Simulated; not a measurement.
# 1T-HfS2 monolayer in a perpendicular field

What dipole does a perpendicular field induce in the 1T-HfS2 monolayer, and does the gap follow? A positive field points along +c.

Calculated with an electronic-structure code; plane-wave DFT, PBE-D3(BJ), built-in PAW.

**1. Starting point**

The cell holds 3 atoms: 2 S and 1 Hf. Cell: a = 3.640 Å, b = 3.640 Å, c = 37.412 Å, α = 90.0°, β = 90.0°, γ = 120.0°. Vacuum lies along c.

Coordinates:

```cif
data_structure
_symmetry_space_group_name_H-M 'P 1'
_symmetry_Int_Tables_number 1
_cell_length_a 3.6400
_cell_length_b 3.6400
_cell_length_c 37.4122
_cell_angle_alpha 90.000
_cell_angle_beta 90.000
_cell_angle_gamma 120.000
_cell_volume 429.29
loop_
_atom_site_label
_atom_site_type_symbol
_atom_site_fract_x
_atom_site_fract_y
_atom_site_fract_z
_atom_site_occupancy
S1 S 0.66667 0.33333 0.45707 1
Hf2 Hf 0.00000 0.00000 0.50000 1
S3 S 0.33333 0.66667 0.54293 1
```

**2. Relaxation**

The starting cell is a guess, so the in-plane lattice and the atoms are relaxed first, with the slab cut off from its images along the normal.

input.yaml reads:

```yaml
crystal:
  lattice:
    - [3.64, 0.0, 0.0]
    - [-1.82, 3.1523324698, 0.0]
    - [0.0, 0.0, 37.4121591923]
  atoms:
    - { symbol: S, position: [0.6666666667, 0.3333333333, 0.4570706521] }
    - { symbol: Hf, position: [0.0, 0.0, 0.5] }
    - { symbol: S, position: [0.3333333333, 0.6666666667, 0.5429293479] }
  periodic: [true, true, false]
kpoints:
  mp_grid: { grid: [12, 12, 1] }
hamiltonian:
  xc: pbe
  dispersion: d3bj
scf:
  occupations: { method: fermi_dirac, width: 0.05 }
  convergence: { dr2_threshold: 1.0e-09 }
relax:
  f_tol: 0.004
  max_steps: 90
  cell: {}
output:
  write_potential: true
  write_density: true
  volumetric_format: npy
```

Launch:

```console
$ dft run input.yaml --threads 2 --pin off --max-ram 3072MiB --backend cpu --events-out ev --progress --plain --runs-dir out
```

Numbers of over 12 decimals in the logs are rounded to 6 here.

The log of the run:

```text
Warning: relax.cell: scf.convergence.dr2_threshold = 1e-9 eV is looser than the 1.71859545474e-10 eV advised for a relaxation that steers and ends on the stress (1e-10 eV for each atom of the cell: 3, times the square of relax.cell.stress_2d_tol = 0.05 N/m over 13.2 Å (the atoms' height at the walk's start and 5 Å past either face), 3.784e-2 GPa, over a crystal's default 0.05). What an SCF threshold leaves in a stress goes as its square root, and in the free energy as the threshold itself, and one threshold admits the most on a small cell: [figures from the program's tests cut] Set scf.convergence.dr2_threshold to 1.71859545474e-10 eV or tighter. [rest of the remark cut]
Engine: dft, x86_64-unknown-linux-gnu
Pseudopotentials: kind: paw
Pseudopotential: S, paw, valence charge 6, recommended cutoff 420 eV (normal), S.paw
Pseudopotential: Hf, paw, valence charge 26, recommended cutoff 420 eV (normal), Hf.paw
Functional definition: PBE
  parameter kappa = 0.804
  parameter beta = 0.066725
  exchange = pbe_x(kappa = kappa, mu = beta*pi^2/3)
  correlation = pbe_c(beta = beta)
Crystal: 3 atoms, lattice volume = 429.285 Å³
Basis set: ecut = 420 eV, 8285 PW (Γ), exchange–correlation on 50×50×512 points (8 copies of the dense FFT grid, shifted against one another)
Bands: 23, of which v1, the nominal top of the filled ones, is band 19 counted from 1 (18 counted from 0)
Symmetry: 12 space group operations
Space group: P-3m1 (ITA 164), of the structure as read, at distance tolerance 7.5e-5 Å
k-points: 19 of 144
Non-local potential: S, projectors of the file, l = 0: 2, l = 1: 2, l = 2: 2
Non-local potential: Hf, projectors of the file, l = 0: 3, l = 1: 2, l = 2: 2, l = 3: 3
PAW form: soft (Blöchl's): semilocal exchange-correlation on the pseudo side does not see the compensation charge
PAW one-centre angular grid: S, 110 points (default); XC on 64 Gauss nodes
PAW one-centre angular grid: Hf, 590 points (default); XC on 64 Gauss nodes
Initial density: superposition of atomic densities (neutral atoms: chi_scale 0, normalization atom), corrected by the library's trained network
Initial wavefunctions: pseudopotential atomic-orbital guess
Functional: x = pbe(κ = 0.804, μ = 0.219515), c = pbe(β = 0.066725)
SCF iter   1: F=—  HF=-17530.590212 eV  |F-HF|=—  |Δ(HF+E_count)|=         —  Δρ=6.09e-4  dr2=3.20e-3  ethr=1.77e-3  ⟨swp⟩=12.8  Hψ=3061  notcnv=0
preconditioner: auto → Resta (q_TF=auto, 1.821 Å⁻¹)  ε∞=1.7  [insulator: Δε(μ)=0.826 eV  Ē_g=11.504 eV  σ=0.050 eV  W_gap=1.00  n_scr=20 (ndim 8)  ℏωp=9.8 eV  f_vac=0.816  D(μ)=0.00/eV (n_scr^D=0)  ε∞_Penn≈1.7  vacuum switching on, ρ_ref=9.6e-3 e/Å³]
SCF iter   2: F=—  HF=-17530.592024 eV  |F-HF|=—  |Δ(HF+E_count)|=   1.81e-3  Δρ=4.07e-4  dr2=9.61e-4  ethr=8.43e-6  ⟨swp⟩=3.6  Hψ=1393  notcnv=0
SCF iter   3: F=—  HF=-17530.592335 eV  |F-HF|=—  |Δ(HF+E_count)|=   3.11e-4  Δρ=2.01e-4  dr2=3.98e-4  ethr=2.53e-6  ⟨swp⟩=3.5  Hψ=832  notcnv=0
SCF iter   4: F=—  HF=-17530.592562 eV  |F-HF|=—  |Δ(HF+E_count)|=   2.27e-4  Δρ=6.67e-5  dr2=1.58e-5  ethr=1.05e-6  ⟨swp⟩=2.8  Hψ=705  notcnv=0
SCF iter   5: F=—  HF=-17530.592759 eV  |F-HF|=—  |Δ(HF+E_count)|=   1.97e-4  Δρ=1.44e-5  dr2=8.39e-7  ethr=4.16e-8  ⟨swp⟩=3.5  Hψ=1034  notcnv=0
SCF iter   6: F=—  HF=-17530.592846 eV  |F-HF|=—  |Δ(HF+E_count)|=   8.68e-5  Δρ=3.83e-6  dr2=5.46e-8  ethr=2.21e-9  ⟨swp⟩=3.1  Hψ=903  notcnv=0
SCF iter   7: F=—  HF=-17530.592846 eV  |F-HF|=—  |Δ(HF+E_count)|=   1.17e-7  Δρ=8.58e-7  dr2=2.72e-9  ethr=1.44e-10  ⟨swp⟩=3.1  Hψ=1065  notcnv=0
SCF iter   8: F=—  HF=-17530.592846 eV  |F-HF|=—  |Δ(HF+E_count)|=   1.93e-8  Δρ=5.83e-7  dr2=1.17e-9  ethr=2.63e-12  ⟨swp⟩=12.0  Hψ=3876  notcnv=0
SCF iter   9: F=-17530.592846 eV  HF=-17530.592846 eV  |F-HF|=2.55e-10  |Δ(HF+E_count)|=   6.32e-9  Δρ=1.05e-7  dr2=4.10e-11  ethr=2.63e-12  ⟨swp⟩=9.8  Hψ=2931  notcnv=0
SCF 1 converged in 9 iterations: F = -17530.592846 eV  dr2 = 4.10e-11
  greatest PAW one-centre occupation: 0.999 electrons in one spin orbital (limit 2), on the Hf atom at site 1 (counted from 0), in its partial waves of l = 0
relax step   1: F+E_penalty+E_count = -17530.59284614 eV  Δ(F+E_penalty+E_count) = +0.000e0 eV  max|allowed force component| = 1.748e0 eV/Å  Δτ_max = 0.0000 Å  P = -3.972 N/m  Ω = 429.285 Å³  fix = [c, alpha, beta]  reactions: c +0.000 N/m  (9 SCF iters, accepted)
Crystal: 3 atoms, lattice volume = 426.269 Å³
Basis set: ecut = 420 eV, 8201 PW (Γ), exchange–correlation on 50×50×512 points (8 copies of the dense FFT grid, shifted against one another)
Initial density: handed on by an earlier stage of this run
Initial wavefunctions: those handed on with the density
iter 1 solved again at ethr=7.19e-4 eV; its pass at ethr=3.10e-3 eV (dr2=2.73e-1 eV) is discarded
SCF iter   1: F=—  HF=-17530.940031 eV  |F-HF|=—  |Δ(HF+E_count)|=         —  Δρ=4.58e-3  dr2=3.33e-1  ethr=7.19e-4  ⟨swp⟩=2.0  Hψ=3778  notcnv=0
eigensolver tolerance schedule calibrated: the retry pair's looser diagonalisation under-reported the residual by θ = 0.18 (0.29/decade); ethr = c·dr2/N_el runs at the constant in force after the calibration composes with the one it found (an armed cap, an earlier calibration), c = 1.2e-2
preconditioner: auto → Resta (q_TF=auto, 1.824 Å⁻¹)  ε∞=1.7  [insulator: Δε(μ)=1.233 eV  Ē_g=11.744 eV  σ=0.050 eV  W_gap=1.00  n_scr=20 (ndim 8)  ℏωp=9.9 eV  f_vac=0.827  D(μ)=0.00/eV (n_scr^D=0)  ε∞_Penn≈1.7  vacuum switching on, ρ_ref=1.0e-2 e/Å³]
SCF iter   2: F=—  HF=-17530.883736 eV  |F-HF|=—  |Δ(HF+E_count)|=   5.63e-2  Δρ=2.63e-3  dr2=8.11e-2  ethr=1.08e-4  ⟨swp⟩=5.3  Hψ=1437  notcnv=0
SCF iter   3: F=—  HF=-17530.865189 eV  |F-HF|=—  |Δ(HF+E_count)|=   1.85e-2  Δρ=9.43e-4  dr2=3.85e-3  ethr=2.62e-5  ⟨swp⟩=3.6  Hψ=1173  notcnv=0
SCF iter   4: F=—  HF=-17530.864422 eV  |F-HF|=—  |Δ(HF+E_count)|=   7.66e-4  Δρ=2.93e-4  dr2=2.99e-4  ethr=1.25e-6  ⟨swp⟩=3.8  Hψ=1141  notcnv=0
SCF iter   5: F=—  HF=-17530.864361 eV  |F-HF|=—  |Δ(HF+E_count)|=   6.13e-5  Δρ=9.56e-5  dr2=2.87e-5  ethr=9.65e-8  ⟨swp⟩=3.3  Hψ=1057  notcnv=0
SCF iter   6: F=—  HF=-17530.864443 eV  |F-HF|=—  |Δ(HF+E_count)|=   8.16e-5  Δρ=2.31e-5  dr2=1.80e-6  ethr=9.27e-9  ⟨swp⟩=3.3  Hψ=1069  notcnv=0
SCF iter   7: F=—  HF=-17530.864443 eV  |F-HF|=—  |Δ(HF+E_count)|=   7.74e-7  Δρ=3.05e-6  dr2=2.86e-8  ethr=5.83e-10  ⟨swp⟩=3.3  Hψ=994  notcnv=0
SCF iter   8: F=—  HF=-17530.864443 eV  |F-HF|=—  |Δ(HF+E_count)|=   4.04e-8  Δρ=7.79e-7  dr2=2.44e-9  ethr=9.26e-12  ⟨swp⟩=3.6  Hψ=1195  notcnv=0
SCF iter   9: F=-17530.864443 eV  HF=-17530.864443 eV  |F-HF|=1.27e-10  |Δ(HF+E_count)|=   1.06e-9  Δρ=8.77e-8  dr2=2.24e-11  ethr=1.00e-12  ⟨swp⟩=11.5  Hψ=3618  notcnv=0
SCF 2 converged in 9 iterations: F = -17530.864443 eV  dr2 = 2.24e-11
relax step   2: F+E_penalty+E_count = -17530.86444347 eV  Δ(F+E_penalty+E_count) = -2.716e-1 eV  max|allowed force component| = 4.929e-1 eV/Å  Δτ_max = 0.1950 Å  P = +0.926 N/m  Ω = 426.269 Å³  energy of the carried Pulay correction = +5.897e-5 eV  fix = [c, alpha, beta]  reactions: c +0.000 N/m  (9 SCF iters, accepted)
Crystal: 3 atoms, lattice volume = 426.021 Å³
Basis set: ecut = 420 eV, 8189 PW (Γ), exchange–correlation on 50×50×512 points (8 copies of the dense FFT grid, shifted against one another)
iter 1 solved again at ethr=4.51e-5 eV; its pass at ethr=3.10e-3 eV (dr2=1.71e-2 eV) is discarded
SCF iter   1: F=—  HF=-17530.887864 eV  |F-HF|=—  |Δ(HF+E_count)|=         —  Δρ=1.05e-3  dr2=1.74e-2  ethr=4.51e-5  ⟨swp⟩=2.6  Hψ=3078  notcnv=0
preconditioner: auto → Resta (q_TF=auto, 1.824 Å⁻¹)  ε∞=1.7  [insulator: Δε(μ)=1.263 eV  Ē_g=11.694 eV  σ=0.050 eV  W_gap=1.00  n_scr=20 (ndim 8)  ℏωp=9.9 eV  f_vac=0.822  D(μ)=0.00/eV (n_scr^D=0)  ε∞_Penn≈1.7  vacuum switching on, ρ_ref=9.9e-3 e/Å³]
SCF iter   2: F=—  HF=-17530.885147 eV  |F-HF|=—  |Δ(HF+E_count)|=   2.72e-3  Δρ=6.39e-4  dr2=5.27e-3  ethr=4.51e-5  ⟨swp⟩=3.0  Hψ=795  notcnv=0
SCF iter   3: F=—  HF=-17530.883989 eV  |F-HF|=—  |Δ(HF+E_count)|=   1.16e-3  Δρ=2.27e-4  dr2=2.41e-4  ethr=1.39e-5  ⟨swp⟩=3.1  Hψ=829  notcnv=0
SCF iter   4: F=—  HF=-17530.883943 eV  |F-HF|=—  |Δ(HF+E_count)|=   4.61e-5  Δρ=7.23e-5  dr2=2.06e-5  ethr=6.33e-7  ⟨swp⟩=3.2  Hψ=978  notcnv=0
SCF iter   5: F=—  HF=-17530.884038 eV  |F-HF|=—  |Δ(HF+E_count)|=   9.42e-5  Δρ=2.67e-5  dr2=2.04e-6  ethr=5.42e-8  ⟨swp⟩=2.9  Hψ=999  notcnv=0
SCF iter   6: F=—  HF=-17530.884130 eV  |F-HF|=—  |Δ(HF+E_count)|=   9.22e-5  Δρ=4.85e-6  dr2=8.20e-8  ethr=5.38e-9  ⟨swp⟩=3.4  Hψ=1087  notcnv=0
SCF iter   7: F=—  HF=-17530.884130 eV  |F-HF|=—  |Δ(HF+E_count)|=   2.15e-8  Δρ=1.06e-6  dr2=4.43e-9  ethr=2.16e-10  ⟨swp⟩=2.9  Hψ=947  notcnv=0
SCF iter   8: F=-17530.884130 eV  HF=-17530.884130 eV  |F-HF|=8.04e-10  |Δ(HF+E_count)|=   3.66e-9  Δρ=3.18e-7  dr2=4.85e-10  ethr=2.63e-12  ⟨swp⟩=12.4  Hψ=3894  notcnv=0
SCF 3 converged in 8 iterations: F = -17530.884130 eV  dr2 = 4.85e-10
relax step   3: F+E_penalty+E_count = -17530.88412969 eV  Δ(F+E_penalty+E_count) = -1.969e-2 eV  max|allowed force component| = 4.315e-2 eV/Å  Δτ_max = 0.0444 Å  P = -0.324 N/m  Ω = 426.021 Å³  energy of the carried Pulay correction = +6.384e-5 eV  fix = [c, alpha, beta]  reactions: c +0.000 N/m  (8 SCF iters, accepted)
[...]
relax step   4: F+E_penalty+E_count = -17530.88464468 eV  Δ(F+E_penalty+E_count) = -5.150e-4 eV  max|allowed force component| = 2.378e-3 eV/Å  Δτ_max = 0.0008 Å  P = -0.080 N/m  Ω = 424.687 Å³  energy of the carried Pulay correction = +9.006e-5 eV  fix = [c, alpha, beta]  reactions: c +0.000 N/m  (7 SCF iters, accepted)
[...]
relax step   5: F+E_penalty+E_count = -17530.88469780 eV  Δ(F+E_penalty+E_count) = -5.312e-5 eV  max|allowed force component| = 9.886e-4 eV/Å  Δτ_max = 0.0009 Å  P = -0.000 N/m  Ω = 424.058 Å³  energy of the carried Pulay correction = +1.025e-4 eV  fix = [c, alpha, beta]  reactions: c +0.000 N/m  (6 SCF iters, accepted)
Initial wavefunctions: pseudopotential atomic-orbital guess (no wavefunctions were taken with the density)
iter 1 solved again at ethr=5.12e-8 eV; its pass at ethr=3.10e-3 eV (dr2=1.94e-5 eV) is discarded
SCF iter   1: F=—  HF=-17530.884399 eV  |F-HF|=—  |Δ(HF+E_count)|=         —  Δρ=4.39e-6  dr2=1.40e-8  ethr=5.12e-8  ⟨swp⟩=6.7  Hψ=5639  notcnv=0
SCF iter   2: F=—  HF=-17530.884587 eV  |F-HF|=—  |Δ(HF+E_count)|=   1.88e-4  Δρ=2.89e-6  dr2=1.49e-8  ethr=3.69e-11  ⟨swp⟩=5.1  Hψ=1594  notcnv=0
SCF iter   3: F=—  HF=-17530.884587 eV  |F-HF|=—  |Δ(HF+E_count)|=   2.12e-9  Δρ=1.44e-6  dr2=2.25e-9  ethr=3.69e-11  ⟨swp⟩=2.2  Hψ=791  notcnv=0
SCF iter   4: F=—  HF=-17530.884587 eV  |F-HF|=—  |Δ(HF+E_count)|=   2.49e-9  Δρ=5.78e-7  dr2=1.96e-9  ethr=2.63e-12  ⟨swp⟩=18.3  Hψ=4298  notcnv=0
SCF iter   5: F=-17530.884587 eV  HF=-17530.884587 eV  |F-HF|=5.71e-10  |Δ(HF+E_count)|=  2.36e-10  Δρ=1.77e-7  dr2=3.36e-11  ethr=2.63e-12  ⟨swp⟩=7.7  Hψ=3038  notcnv=0
SCF 6 converged in 5 iterations: F = -17530.884587 eV  dr2 = 3.36e-11
relax step   6: F+E_penalty+E_count = -17530.88458685 eV  Δ(F+E_penalty+E_count) = +1.109e-4 eV  max|allowed force component| = 1.044e-3 eV/Å  Δτ_max = 0.0000 Å  P = +0.001 N/m  Ω = 424.058 Å³  fix = [c, alpha, beta]  reactions: c +0.000 N/m  stress off target by 1.27e-3 N/m on what of the cell is left free  SCF on the basis re-selected at this cell (its energy is not comparable with the rows above)  (5 SCF iters)
basis re-selected at this cell: Δ(F+E_penalty+E_count) = +1.109e-4 eV, ΔP = +0.001 N/m vs the last step (what re-selecting the basis moved, of the pressure what is left beyond the Pulay correction that the steps carried, after the strain that the cell walked since its last selection, with what the two solves' SCF thresholds leave and, on support functions, any second-order correction that the steps lacked; it is no m [...]
WARN: The output density's exchange-correlation potential varies sharply where the density is thin. Do not read a vacuum level from v_tot or v_xc, or from such a field of the output density. On a cell that repeats whose density bears no net charge and no dipole along the vacuum's axis use v_es (v_loc + v_h of the components); under efield.dipole_correction with no amplitude use v_es + v_field, which holds any externa [...]
SCF converged after 5 iterations
Free energy (F): -17530.884587 eV
Harris-Foulkes:  -17530.884587 eV  (|F-HF|=5.71e-10)
Internal energy: -17530.884586 eV  (E = F + TS)
E sigma→0 (E₀):  -17530.884587 eV
Entropy (-TS):   -0.000000 eV (-0.000 meV/atom)
Fermi energy:    -5.755708 eV
--- Per-component energies (eV) ---
  E_band       = -789.522791
  E_kinetic    = 634.100731
  E_local      = -101476.017800  (includes V_loc(G=0)·N_el)
  E_nonlocal   = -1186.862198
  E_hartree    = 50132.330985
  E_xc         = -493.947971
  E_vxc        = -440.554867  (∫ρ·V_xc dr)
  E_paw        = -8127.416213  (= ΣΔE_a)
  E_vpaw       = 1415.148939  (= ΣTr[D̂ρ^β])
  E_aug_tail   = 0.000002  (compensation charges beyond the density's cutoff)
  E_ewald      = 42987.613169
  E_disp       = -0.685292  (pairwise vdW)
  E_smearing   = -0.000000  (= −TS)
  E_closure    = 0.000000  (closes the sum)
  Σ components = -17530.884587   (vs F -17530.884587, Δ=0.00e0)
--- Forces (eV/Å), atoms counted from 1 ---
  atom   1  S      0.00000000     0.00000000    -0.00104435
  atom   2  Hf    -0.00000000     0.00000000     0.00000000
  atom   3  S      0.00000000    -0.00000000     0.00104435
  max |Σ_I F_I| component: 2.17e-19 eV/Å
--- 2D stress c σ (N/m, compression-positive) ---
        0.001273      -0.000000       0.000000
       -0.000000       0.001273       0.000000
        0.000000       0.000000       0.000000
  P = ½ c Tr σ = 0.0013 N/m
--- Band table (eV; the first three rows and the last of 19) ---
  k-point 0: bands = [... 15 lower, -8.9555, -7.2646, -6.3363, -6.3363, -4.2792, -4.2792, -3.5751, -1.0284]
  k-point 1: bands = [... 15 lower, -8.9131, -7.0920, -6.8523, -6.5393, -4.2556, -4.0247, -3.4172, -1.1009]
  k-point 2: bands = [... 15 lower, -8.8102, -7.8613, -6.9239, -6.8613, -4.4230, -3.5027, -3.0509, -1.4551]
  k-point 18: bands = [... 15 lower, -9.8013, -8.2388, -8.2388, -8.1573, -3.5145, -2.7231, -2.7231, -0.3979]
  the weakly bound empty levels are not read free of the cell's end (no_gap_told)
--- Relaxed structure (5 steps of the walk, 5 accepted, 1 SCFs on fresh bases) ---
  F+E_penalty+E_count = -17530.88458685 eV   max|allowed force component| = 1.044e-3 eV/Å   (the final SCF, on the basis selected at the relaxed cell)
  cell:  # Å, volume = 424.0583 Å³
    - [3.617771, 0.0, 0.0]
    - [-1.808886, 3.133082, 0.0]
    - [0.0, 0.0, 37.4121591923]
  atoms:
    - { symbol: S, position: [0.666667, 0.333333, 0.461094] }
    - { symbol: Hf, position: [0, 0, 0.500000] }
    - { symbol: S, position: [0.333333, 0.666667, 0.538906] }
```

It took 33 s on 2 threads of Intel Xeon Platinum 8488C (Sapphire Rapids), shared host; peak memory 0.78 GiB.

Step by step:

```
step  energy less that of the first step (eV)  largest force component (eV/Å)  volume (Å³)
   1                                   0.0000                          1.7485       429.29
   2                                  -0.2716                          0.4929       426.27
   3                                  -0.2913                          0.0432       426.02
   4                                  -0.2918                          0.0024       424.69
   5                                  -0.2919                          0.0010       424.06
  6*                                  -0.2917                          0.0010       424.06
```

Relaxation steps marked * repeat the geometry before them on a plane-wave basis chosen anew for their cell, so energy and pressure can jump there.

Forces are held to the 12 operations that the run works with; a distortion that breaks them can't arise in this run.

```
cell as run  before  after  change
      a (Å)   3.640  3.618  -0.6 %
      b (Å)   3.640  3.618  -0.6 %
```

The atoms that moved most (Å, along periodic axes as changes of fractional coordinates times the final cell, across vacuum about the mean position):

```
atom     dx     dy      dz  length
  S1  0.000  0.000   0.151   0.151
  S3  0.000  0.000  -0.151   0.151
```

Final coordinates:

```xyz
3
Lattice="3.6178 0.0000 0.0000 -1.8089 3.1331 0.0000 0.0000 0.0000 37.4122" Properties=species:S:1:pos:R:3
S     1.8089    1.0444   17.2505
Hf    0.0000    0.0000   18.7061
S     0.0000    2.0887   20.1616
```

The lattice constant a goes from 3.640 to 3.618 Å.

(Continued in part 2 of 3.)

[Logs are printed without paths, hosts, clocks, repeated set-up lines and the standing remarks that a program may print on its own settings, such as how far it seeks lower states.]

[Hosts, paths, dates, database ids (printed as entryN), source tags and the programs' standing remarks are cut or masked in the printed files.]

[Maps of the electrostatic potential energy from the program leave out the sawtooth potential of an applied field or a dipole correction, so their vacuum need not be flat; planar profiles and work functions include it.]
